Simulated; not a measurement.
Records of electronic-structure calculations.

TiTe2 monolayer (1T): phonons and vibrational spectra. The cell holds 3 atoms: 1 Ti and 2 Te. Its edges and angles: a = 3.629 Å, b = 3.629 Å, c = 30.424 Å, α = 90.0°, β = 90.0°, γ = 120.0°. It derives from TiTe2. Vacuum lies along c. The calculation used DFT LDA, scalar-relativistic, plane waves, PAW; PAW set soft_1, with cutoff 420 eV, 20×20×1 k-mesh, 4×4×1 q-mesh, Methfessel-Paxton occupations, smearing width 0.2 eV, PAW set soft 1 in one of its runs. The space group after relaxation (within 0.01 Å) is P-3m1 and the area per atom is 3.80 Å². The electronic character is no gap on this mesh and the highest optical mode at the zone centre (no LO-TO term) is 279 cm⁻¹. The lowest optical zone-centre mode is 97.0 cm⁻¹, the lowest mode on the q mesh (acoustic modes at Γ apart) is 38.2 cm⁻¹ and the highest frequency on the path or at a solved wavevector is 279 cm⁻¹. The zero-point energy per atom is 25.6 meV, the heat capacity at 300 K is 23.8 J/(mol atoms K) and the vibrational entropy at 300 K is 39.4 J/(mol atoms K). The imaginary modes on the 4×4×1 q mesh are none. It took 4 runs, 27 min in all on 4 threads of Arm Neoverse V2, shared host (the runs of this entry). The structure is a minimum as far as tested: no mode is imaginary at the 4 irreducible wavevectors of the 4×4×1 mesh, and the softest away from the acoustic zeros lies at 38 cm⁻¹. The optical modes at Γ span 97 to 279 cm⁻¹. Values taken over the cell's volume include its vacuum. The program's warnings: symmetry narrowed by fft grid. With no gap, or one that is small against the smearing, the frequencies hang on the k mesh and the smearing, most of all near Kohn anomalies. In a sheet or slab the interpolated bending branch near Γ is rough, since the rotational sum rule isn't imposed. Spin-orbit coupling is left out, which can matter for the heavy elements here. The PAW files were made for PBE and serve the other functionals too. The starting cell was built on a prototype and not taken from a measurement. These are harmonic frequencies at zero temperature: anharmonic shifts, linewidths and thermal expansion are left out.

```xyz
3
Lattice="3.6289 0.0000 0.0000 -1.8145 3.1428 0.0000 0.0000 0.0000 30.4240" Properties=species:S:1:pos:R:3
Ti    0.0000    0.0000   10.0000
Te    0.0000    2.0952   11.7353
Te    1.8145    1.0476    8.2647
```

[Logs are printed without paths, hosts, clocks, repeated set-up lines and the standing remarks that a program may print on its own settings, such as how far it seeks lower states.]

[Hosts, paths, dates, database ids (printed as entryN), source tags and the programs' standing remarks are cut or masked in the printed files.]
